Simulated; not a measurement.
# 2H-MoS2 on TaC(111): work function and capacitance, part 2 of 5

Wanted: Δφ, ε and EOT of 2H-MoS2 on TaC(111).

Plane-wave DFT, PBE-D3(BJ), built-in PAW.

So far, work function, upper face (eV): step 2 (the bare metal) 4.69.

## (3) Film on the metal, relaxed, 10 atoms, units 1

System of this step: 1 unit of 2H-MoS2 on TaC(111). The cell holds 10 atoms: 4 Ta, 3 C, 2 S and 1 Mo. Cell: a = 3.180 Å, b = 3.180 Å, c = 32.036 Å, α = 90.0°, β = 90.0°, γ = 120.0°. Regions: metal, 7 atoms (4 Ta and 3 C); film, 3 atoms (2 S and 1 Mo). Vacuum lies along c.

The structure is relaxed first, because levels and dipoles at a surface follow the positions of the outer atoms.

input.yaml

```yaml
crystal:
  lattice:
    - [3.18, 0.0, 0.0]
    - [-1.59, 2.753960784, 0.0]
    - [0.0, 0.0, 32.0363836415]
  atoms:
    - { symbol: Ta, position: [0.66666667, 0.33333333, 0.2809305851] }
    - { symbol: C, position: [0.0, 0.0, 0.3208528288] }
    - { symbol: Ta, position: [0.33333333, 0.66666667, 0.3607750726] }
    - { symbol: C, position: [0.66666667, 0.33333333, 0.4006973164] }
    - { symbol: Ta, position: [0.0, 0.0, 0.4406195602] }
    - { symbol: C, position: [0.33333333, 0.66666667, 0.4805418039] }
    - { symbol: Ta, position: [0.66666667, 0.33333333, 0.5204640477] }
    - { symbol: S, position: [3.3e-09, 0.9999999967, 0.617229027] }
    - { symbol: Mo, position: [0.6666666733, 0.3333333267, 0.668149221] }
    - { symbol: S, position: [3.3e-09, 0.9999999967, 0.7190694149] }
kpoints:
  mp_grid: { grid: [12, 12, 1] }
hamiltonian:
  xc: pbe
  dispersion: d3bj
scf:
  occupations: { method: fermi_dirac, width: 0.1 }
  convergence: { dr2_threshold: 1.0e-09 }
efield:
  axis: 3
  dipole_correction: true
  ramp_position: 0.97
  ramp_width: 0.06
relax:
  f_tol: 0.01
  max_steps: 90
  constraints: [{ sites: [0, 1, 2] }]
output:
  write_potential: true
  write_density: true
  volumetric_format: npy
```

Started as:

```bash
$ dft run input.yaml --threads 4 --pin off --max-ram 8192MiB --backend cpu --events-out ev --progress --plain --runs-dir out
```

Numbers of over 12 decimals in the logs are rounded to 6 here.

What it wrote:

```text
[...]
Crystal: 10 atoms, lattice volume = 280.562 Å³
Basis set: ecut = 420 eV, 5519 PW (Γ), exchange–correlation on 48×48×432 points (8 copies of the dense FFT grid, shifted against one another)
Bands: 55, of which v1, the nominal top of the filled ones, is band 45 counted from 1 (44 counted from 0)
Symmetry: 6 space group operations
[...]
k-points: 19 of 144 (time reversal used)
[...]
SCF iter   1: F=—  HF=-47249.901131 eV  |F-HF|=—  |Δ(HF+E_count)|=         —  Δρ=5.59e-3  dr2=9.98e-1  ethr=1.77e-3  p=-0.011 e·Å  D=-7.37e-3 V/Å  ΔV_dip=0.24 eV  dr2_dipole=2.43e-1  V_vac-E_F(+/−)=5.49/5.26 eV  ⟨swp⟩=7.8  Hψ=5107  notcnv=0
[...]
SCF iter  13: F=-47249.833373 eV  HF=-47249.833373 eV  |F-HF|=1.89e-10  |Δ(HF+E_count)|=   2.25e-9  Δρ=1.69e-7  dr2=1.77e-10  ethr=1.11e-12  p=-0.003 e·Å  D=-1.83e-3 V/Å  ΔV_dip=0.06 eV  dr2_dipole=1.65e-11  V_vac-E_F(+/−)=4.81/4.75 eV  ⟨swp⟩=9.0  Hψ=6731  notcnv=0
SCF 1 converged in 13 iterations: F = -47249.833373 eV  dr2 = 1.77e-10
[...]
relax step   1: F+E_penalty+E_count = -47249.83337322 eV  Δ(F+E_penalty+E_count) = +0.000e0 eV  max|allowed force component| = 1.584e0 eV/Å  Δτ_max = 0.0000 Å  (13 SCF iters, accepted)
[...]
SCF iter  13: F=-47250.000999 eV  HF=-47250.000999 eV  |F-HF|=1.96e-10  |Δ(HF+E_count)|=  3.42e-10  Δρ=1.30e-7  dr2=2.49e-10  ethr=1.11e-12  p=0.003 e·Å  D=1.77e-3 V/Å  ΔV_dip=-0.06 eV  dr2_dipole=3.03e-12  V_vac-E_F(+/−)=4.70/4.76 eV  ⟨swp⟩=9.2  Hψ=6582  notcnv=0
SCF 2 converged in 13 iterations: F = -47250.000999 eV  dr2 = 2.49e-10
[...]
relax step   2: F+E_penalty+E_count = -47250.00099898 eV  Δ(F+E_penalty+E_count) = -1.676e-1 eV  max|allowed force component| = 1.376e0 eV/Å  Δτ_max = 0.1937 Å  (13 SCF iters, accepted)
[...]
SCF iter  12: F=-47250.129022 eV  HF=-47250.129022 eV  |F-HF|=1.53e-10  |Δ(HF+E_count)|=   2.50e-9  Δρ=2.09e-7  dr2=3.85e-10  ethr=1.11e-12  p=0.002 e·Å  D=1.53e-3 V/Å  ΔV_dip=-0.05 eV  dr2_dipole=6.15e-11  V_vac-E_F(+/−)=4.70/4.75 eV  ⟨swp⟩=9.0  Hψ=6697  notcnv=0
SCF 3 converged in 12 iterations: F = -47250.129022 eV  dr2 = 3.85e-10
relax step   3: F+E_penalty+E_count = -47250.12902188 eV  Δ(F+E_penalty+E_count) = -1.280e-1 eV  max|allowed force component| = 3.341e-1 eV/Å  Δτ_max = 0.1954 Å  (12 SCF iters, accepted)
[... from here on, the SCF cycles and remarks between the steps are left out ...]
relax step   4: F+E_penalty+E_count = -47250.21573304 eV  Δ(F+E_penalty+E_count) = -8.671e-2 eV  max|allowed force component| = 3.950e-1 eV/Å  Δτ_max = 0.1905 Å  (10 SCF iters, accepted)
relax step   5: F+E_penalty+E_count = -47250.33430638 eV  Δ(F+E_penalty+E_count) = -1.186e-1 eV  max|allowed force component| = 5.420e-1 eV/Å  Δτ_max = 0.1950 Å  (10 SCF iters, accepted)
relax step   6: F+E_penalty+E_count = -47250.48407260 eV  Δ(F+E_penalty+E_count) = -1.498e-1 eV  max|allowed force component| = 6.803e-1 eV/Å  Δτ_max = 0.1927 Å  (10 SCF iters, accepted)
relax step   7: F+E_penalty+E_count = -47250.66155885 eV  Δ(F+E_penalty+E_count) = -1.775e-1 eV  max|allowed force component| = 6.880e-1 eV/Å  Δτ_max = 0.1980 Å  (11 SCF iters, accepted)
relax step   8: F+E_penalty+E_count = -47250.80793652 eV  Δ(F+E_penalty+E_count) = -1.464e-1 eV  max|allowed force component| = 5.531e-1 eV/Å  Δτ_max = 0.1988 Å  (10 SCF iters, accepted)
relax step   9: F+E_penalty+E_count = -47250.87264121 eV  Δ(F+E_penalty+E_count) = -6.470e-2 eV  max|allowed force component| = 3.145e-1 eV/Å  Δτ_max = 0.1897 Å  (10 SCF iters, accepted)
relax step  10: F+E_penalty+E_count = -47250.87612376 eV  Δ(F+E_penalty+E_count) = -3.483e-3 eV  max|allowed force component| = 1.008e-1 eV/Å  Δτ_max = 0.0351 Å  (9 SCF iters, accepted)
relax step  11: F+E_penalty+E_count = -47250.87660319 eV  Δ(F+E_penalty+E_count) = -4.794e-4 eV  max|allowed force component| = 1.036e-2 eV/Å  Δτ_max = 0.0065 Å  (7 SCF iters, accepted)
SCF iter   1: F=—  HF=-47250.876603 eV  |F-HF|=—  |Δ(HF+E_count)|=         —  Δρ=4.14e-5  dr2=1.72e-5  ethr=5.59e-7  p=0.002 e·Å  D=1.08e-3 V/Å  ΔV_dip=-0.03 eV  dr2_dipole=7.57e-7  V_vac-E_F(+/−)=4.72/4.76 eV  ⟨swp⟩=2.0  Hψ=1486  notcnv=0
[...]
SCF iter   6: F=-47250.876610 eV  HF=-47250.876610 eV  |F-HF|=8.73e-11  |Δ(HF+E_count)|=   2.87e-9  Δρ=1.44e-7  dr2=1.43e-10  ethr=1.11e-12  p=0.002 e·Å  D=1.10e-3 V/Å  ΔV_dip=-0.04 eV  dr2_dipole=4.19e-11  V_vac-E_F(+/−)=4.72/4.76 eV  ⟨swp⟩=9.4  Hψ=6976  notcnv=0
SCF 12 converged in 6 iterations: F = -47250.876610 eV  dr2 = 1.43e-10
relax step  12: F+E_penalty+E_count = -47250.87660958 eV  Δ(F+E_penalty+E_count) = -6.391e-6 eV  max|allowed force component| = 1.403e-3 eV/Å  Δτ_max = 0.0007 Å  (6 SCF iters, accepted)
NSCF: frozen V_eff on 19 k-points
the band table was solved once a step of the walk had ended and its energy, with any forces and stress, was formed, with the checks that follow a solve (4766 applications of the Hamiltonian). They found nothing against the state; the energy, forces and stress were not computed again (output.eigenvalues in the input reference)
SCF converged after 6 iterations
Free energy (F): -47250.876610 eV
[...]
Internal energy: -47250.730262 eV  (E = F + TS)
E sigma→0 (E₀):  -47250.803436 eV
Entropy (-TS):   -0.146348 eV (-14.635 meV/atom)
Fermi energy:    5.882641 eV
Dipole field:    D = 0.001088 V/Å  (p = 0.001687 e·Å, saw-weighted, corrected)
Work function:   Φ+ = 4.7220 eV   Φ− = 4.7569 eV
[...]
--- Forces (eV/Å), atoms counted from 1 ---
  atom   1  Ta     0.00000000     0.00000000     2.04926612
  atom   2  C     -0.00000000    -0.00000000    -1.15626330
  atom   3  Ta    -0.00000000    -0.00000000    -0.89326473
  atom   4  C      0.00000000    -0.00000000     0.00091354
  atom   5  Ta     0.00000000     0.00000000     0.00028064
  atom   6  C     -0.00000000     0.00000000     0.00024911
  atom   7  Ta     0.00000000    -0.00000000    -0.00140332
  atom   8  S      0.00000000     0.00000000     0.00003428
  atom   9  Mo    -0.00000000     0.00000000    -0.00011204
  atom  10  S      0.00000000     0.00000000     0.00030093
  max |Σ_I F_I| component: 1.24e-6 eV/Å
--- Band table (eV; the first three rows and the last of 19) ---
  k-point 0: bands = [... 41 lower, 4.7080, 4.7080, 4.8009, 5.3174, 5.7081, 5.7081, 5.8955, 5.8955, ... 6 higher]
  k-point 1: bands = [... 41 lower, 4.3581, 4.7868, 4.8497, 5.3521, 5.4710, 5.6397, 6.0991, 6.2259, ... 6 higher]
  k-point 2: bands = [... 41 lower, 4.0987, 4.7539, 5.0519, 5.1534, 5.6777, 5.8475, 6.0211, 6.5047, ... 6 higher]
  k-point 18: bands = [... 41 lower, 5.1860, 5.4005, 5.5212, 5.7349, 6.2045, 6.6309, 7.1986, 7.2863, ... 6 higher]
--- Relaxed structure (12 steps of the walk, 12 accepted, 0 SCFs on fresh bases) ---
  F+E_penalty+E_count = -47250.87660958 eV   max|allowed force component| = 1.403e-3 eV/Å
  atoms:
    - { symbol: Ta, position: [0.666667, 0.333333, 0.280931] }
    - { symbol: C, position: [1.5103809062346412e-17, 1.4802973606523377e-17, 0.320853] }
    - { symbol: Ta, position: [0.333333, 0.666667, 0.360775] }
    - { symbol: C, position: [0.666667, 0.333333, 0.401433] }
    - { symbol: Ta, position: [1.580452574354996e-17, 1.48029736065248e-17, 0.442499] }
    - { symbol: C, position: [0.333333, 0.666667, 0.481047] }
    - { symbol: Ta, position: [0.666667, 0.333333, 0.517975] }
    - { symbol: S, position: [0.0, 1.0, 0.573902] }
    - { symbol: Mo, position: [0.666667, 0.333333, 0.625773] }
    - { symbol: S, position: [0.0, 1.0, 0.674047] }
```

The job ended after 1.7 min (4 threads of Arm Neoverse V1, shared host; peak memory 0.7 GiB; 6.6 min of CPU time).

Relaxation path:

| step | energy less that of the first step (eV) | largest force component (eV/Å) |
| --- | --- | --- |
| 1 | 0.0000 | 1.5838 |
| 2 | -0.1676 | 1.3760 |
| 3 | -0.2956 | 0.3341 |
| 4 | -0.3824 | 0.3950 |
| 5 | -0.5009 | 0.5420 |
| 6 | -0.6507 | 0.6803 |
| 7 | -0.8282 | 0.6880 |
| 8 | -0.9746 | 0.5531 |
| 9 | -1.0393 | 0.3145 |
| 10 | -1.0428 | 0.1008 |
| 11 | -1.0432 | 0.0104 |
| 12 | -1.0432 | 0.0014 |

Forces are held to the 6 operations that the run works with; a distortion that breaks them can't arise in this run.

The atoms that moved most (Å):

| atom | dx | dy | dz | length |
| --- | --- | --- | --- | --- |
| S10 | 0.000 | 0.000 | -1.442 | 1.442 |
| S8 | 0.000 | 0.000 | -1.388 | 1.388 |
| Mo9 | 0.000 | 0.000 | -1.358 | 1.358 |
| Ta7 | 0.000 | 0.000 | -0.080 | 0.080 |
| Ta5 | 0.000 | 0.000 | 0.060 | 0.060 |
| C4 | 0.000 | 0.000 | 0.024 | 0.024 |
| C6 | 0.000 | 0.000 | 0.016 | 0.016 |

Final coordinates:

```cif
data_structure
_symmetry_space_group_name_H-M 'P 1'
_symmetry_Int_Tables_number 1
_cell_length_a 3.1800
_cell_length_b 3.1800
_cell_length_c 32.0364
_cell_angle_alpha 90.000
_cell_angle_beta 90.000
_cell_angle_gamma 120.000
_cell_volume 280.56
loop_
_atom_site_label
_atom_site_type_symbol
_atom_site_fract_x
_atom_site_fract_y
_atom_site_fract_z
_atom_site_occupancy
Ta1 Ta 0.66667 0.33333 0.28093 1
C2 C 0.00000 0.00000 0.32085 1
Ta3 Ta 0.33333 0.66667 0.36078 1
C4 C 0.66667 0.33333 0.40143 1
Ta5 Ta 0.00000 0.00000 0.44250 1
C6 C 0.33333 0.66667 0.48105 1
Ta7 Ta 0.66667 0.33333 0.51797 1
S8 S 0.00000 0.00000 0.57390 1
Mo9 Mo 0.66667 0.33333 0.62577 1
S10 S 0.00000 0.00000 0.67405 1
```

Numbers from this step:

```yaml
energy_at_zero_smearing: -47250.8034 eV
work_function_upper_face: 4.722 eV
work_function_lower_face: 4.757 eV
dipole_along_the_normal: 0.001687 e·Å
step_between_the_vacuum_levels: -0.03486 eV
```

Running mean over 2.558 and then 6.263 Å of the planar mean; the ramp of the sawtooth is left out. The electron's electrostatic potential energy less the Fermi level by z:

z (Å), electron's electrostatic potential energy less the Fermi level (eV) and a bar from the least value:
```
        4        4.6 ##############################
        5        3.6 ############################
        6        1.5 ########################
        7       -1.0 ####################
        8       -3.7 ###############
        9       -6.4 ##########
       10       -9.0 ######
       11      -11.0 ##
       12      -12.0 #
       13      -12.3 
       14      -12.4 
       15      -12.1 
       16      -11.8 #
       17      -11.8 #
       18      -11.7 #
       19      -10.5 ###
       20       -8.6 #######
       21       -6.2 ###########
       22       -3.9 ###############
       23       -1.3 ###################
       24        1.4 ########################
       25        3.4 ############################
       26        4.5 ##############################
       27        4.7 ##############################
       28        4.7 ##############################
```

The relaxation took 12 steps and lowered the energy by 1.0 eV; the largest force on the free atoms ends at 0.0014 eV/Å.

The work function is now 4.72 eV, +0.03 eV from the bare metal.

## (4) Atoms held, 10 atoms, units 1, field 0.1 V/Å

A sawtooth potential applies the field, turning back in the middle of the vacuum. With the dipole correction the typed value is the field outside the slab. The induced dipole is small, so the SCF threshold is tight.

input.yaml

```yaml
crystal:
  lattice:
    - [3.18, 0.0, 0.0]
    - [-1.59, 2.753960784, 0.0]
    - [0.0, 0.0, 32.0363836415]
  atoms:
    - { symbol: Ta, position: [0.6666666667, 0.3333333333, 0.2809305851] }
    - { symbol: C, position: [0.0, 0.0, 0.3208528288] }
    - { symbol: Ta, position: [0.3333333333, 0.6666666667, 0.3607750726] }
    - { symbol: C, position: [0.6666666667, 0.3333333333, 0.4014325532] }
    - { symbol: Ta, position: [0.0, 0.0, 0.4424990376] }
    - { symbol: C, position: [0.3333333333, 0.6666666667, 0.4810469653] }
    - { symbol: Ta, position: [0.6666666667, 0.3333333333, 0.5179746075] }
    - { symbol: S, position: [0.0, 1.0, 0.5739016085] }
    - { symbol: Mo, position: [0.6666666667, 0.3333333333, 0.6257728426] }
    - { symbol: S, position: [0.0, 1.0, 0.6740474282] }
kpoints:
  mp_grid: { grid: [12, 12, 1] }
hamiltonian:
  xc: pbe
  dispersion: d3bj
scf:
  occupations: { method: fermi_dirac, width: 0.1 }
  convergence: { dr2_threshold: 1.0e-10 }
efield:
  axis: 3
  dipole_correction: true
  ramp_position: 0.97
  ramp_width: 0.06
  amplitude: 0.1
output:
  write_potential: true
  write_density: true
  volumetric_format: npy
```

What it wrote:

```text
[...]
Crystal: 10 atoms, lattice volume = 280.562 Å³
Basis set: ecut = 420 eV, 5519 PW (Γ)
Bands: 55, of which v1, the nominal top of the filled ones, is band 45 counted from 1 (44 counted from 0)
Symmetry: 6 space group operations
[...]
k-points: 19 of 144 (time reversal used)
[...]
SCF iter   1: F=—  HF=-47260.572130 eV  |F-HF|=—  |Δ(HF+E_count)|=         —  Δρ=9.09e-2  dr2=1.17e2  ethr=3.10e-3  p=0.075 e·Å  D=4.81e-2 V/Å  ΔV_dip=-1.54 eV  dr2_dipole=1.37e1  V_vac-E_F(+/−)=7.10/5.70 eV  ⟨swp⟩=8.7  Hψ=5380  notcnv=0
[...]
SCF iter  15: F=-47250.880626 eV  HF=-47250.880626 eV  |F-HF|=2.18e-11  |Δ(HF+E_count)|=  1.02e-10  Δρ=8.03e-8  dr2=3.52e-11  ethr=1.00e-12  p=0.077 e·Å  D=5.00e-2 V/Å  ΔV_dip=-1.60 eV  dr2_dipole=2.18e-12  V_vac-E_F(+/−)=5.50/4.16 eV  ⟨swp⟩=7.3  Hψ=3530  notcnv=0
SCF 1 converged in 15 iterations: F = -47250.880626 eV  dr2 = 3.52e-11
[...]
WARN: The output density's exchange-correlation potential varies sharply where the density is thin. Do not read a vacuum level from v_tot or v_xc, or from such a field of the output density. On a cell that repeats whose density bears no net charge and no dipole along the vacuum's axis use v_es (v_loc + v_h of the components); under efield.dipole_correction with no amplitude use v_es + v_field, which holds any externa [...]
SCF converged after 15 iterations
Free energy (F): -47250.880626 eV
[...]
Internal energy: -47250.734552 eV  (E = F + TS)
E sigma→0 (E₀):  -47250.807589 eV
Entropy (-TS):   -0.146074 eV (-14.607 meV/atom)
Fermi energy:    5.817648 eV
Dipole field:    D = 0.049956 V/Å  (p = 0.077457 e·Å, saw-weighted, corrected)
Work function:   not extracted (applied field tilts the vacuum); planar V_es + V_field profile in the machine report
[...]
--- Band table (eV; the first three rows and the last of 19) ---
  k-point 0: bands = [... 41 lower, 4.6429, 4.6429, 4.7361, 5.2365, 5.6440, 5.6440, 5.8305, 5.8305, ... 6 higher]
  k-point 1: bands = [... 41 lower, 4.2942, 4.7219, 4.7808, 5.2828, 5.4019, 5.5753, 6.0319, 6.1612, ... 6 higher]
  k-point 2: bands = [... 41 lower, 4.0436, 4.6840, 4.9874, 5.0870, 5.6135, 5.7829, 5.9526, 6.4359, ... 6 higher]
  k-point 18: bands = [... 41 lower, 5.1207, 5.3385, 5.4558, 5.6705, 6.1415, 6.5659, 7.1345, 7.2222, ... 6 higher]
```

Run time: 15 s. Hardware: 4 threads; peak memory 0.72 GiB.

This step gave:

```yaml
energy_at_zero_smearing: -47250.8076 eV
dipole_along_the_normal: 0.07746 e·Å
```

The dipole is 0.0775 e·Å.

## (5) Atoms held, 10 atoms, units 1, field -0.1 V/Å

input.yaml: that of step 4 with these lines changed.

```diff
@@ -29,3 +29,3 @@
   ramp_width: 0.06
-  amplitude: 0.1
+  amplitude: -0.1
 output:
```

What it wrote:

```text
[...]
Crystal: 10 atoms, lattice volume = 280.562 Å³
Basis set: ecut = 420 eV, 5519 PW (Γ)
Bands: 55, of which v1, the nominal top of the filled ones, is band 45 counted from 1 (44 counted from 0)
Symmetry: 6 space group operations
[...]
k-points: 19 of 144 (time reversal used)
[...]
SCF iter   1: F=—  HF=-47260.595548 eV  |F-HF|=—  |Δ(HF+E_count)|=         —  Δρ=9.09e-2  dr2=1.17e2  ethr=3.10e-3  p=-0.075 e·Å  D=-4.81e-2 V/Å  ΔV_dip=1.54 eV  dr2_dipole=1.33e1  V_vac-E_F(+/−)=5.64/6.91 eV  ⟨swp⟩=8.7  Hψ=5359  notcnv=0
[...]
SCF iter  14: F=-47250.880282 eV  HF=-47250.880282 eV  |F-HF|=3.64e-11  |Δ(HF+E_count)|=  1.53e-10  Δρ=1.65e-7  dr2=9.16e-11  ethr=1.00e-12  p=-0.074 e·Å  D=-4.77e-2 V/Å  ΔV_dip=1.53 eV  dr2_dipole=1.08e-13  V_vac-E_F(+/−)=4.02/5.30 eV  ⟨swp⟩=6.2  Hψ=4974  notcnv=0
SCF 1 converged in 14 iterations: F = -47250.880282 eV  dr2 = 9.16e-11
[...]
SCF converged after 14 iterations
Free energy (F): -47250.880282 eV
[...]
Internal energy: -47250.733659 eV  (E = F + TS)
E sigma→0 (E₀):  -47250.806971 eV
Entropy (-TS):   -0.146623 eV (-14.662 meV/atom)
Fermi energy:    5.946877 eV
Dipole field:    D = -0.047714 V/Å  (p = -0.073980 e·Å, saw-weighted, corrected)
Work function:   not extracted (applied field tilts the vacuum); planar V_es + V_field profile in the machine report
[...]
--- Band table (eV; the first three rows and the last of 19) ---
  k-point 0: bands = [... 41 lower, 4.7724, 4.7724, 4.8648, 5.3977, 5.7715, 5.7715, 5.9597, 5.9597, ... 6 higher]
  k-point 1: bands = [... 41 lower, 4.4213, 4.8509, 4.9177, 5.4203, 5.5397, 5.7034, 6.1656, 6.2898, ... 6 higher]
  k-point 2: bands = [... 41 lower, 4.1532, 4.8231, 5.1157, 5.2190, 5.7411, 5.9115, 6.0887, 6.5728, ... 6 higher]
  k-point 18: bands = [... 41 lower, 5.2506, 5.4618, 5.5859, 5.7986, 6.2668, 6.6951, 7.2620, 7.3497, ... 6 higher]
```

Wall time 15 s (4 threads); peak memory 0.76 GiB.

This step gave:

```
energy at zero smearing : -47250.8070 eV
dipole along the normal : -0.07398 e·Å
```

The dipole is -0.0740 e·Å.

(Part 2 of 5 ends here.)

[Logs are printed without paths, hosts, clocks, repeated set-up lines and the standing remarks that a program may print on its own settings, such as how far it seeks lower states.]

[Hosts, paths, dates, database ids (printed as entryN), source tags and the programs' standing remarks are cut or masked in the printed files.]

[Maps of the electrostatic potential energy from the program leave out the sawtooth potential of an applied field or a dipole correction, so their vacuum need not be flat; planar profiles and work functions include it.]
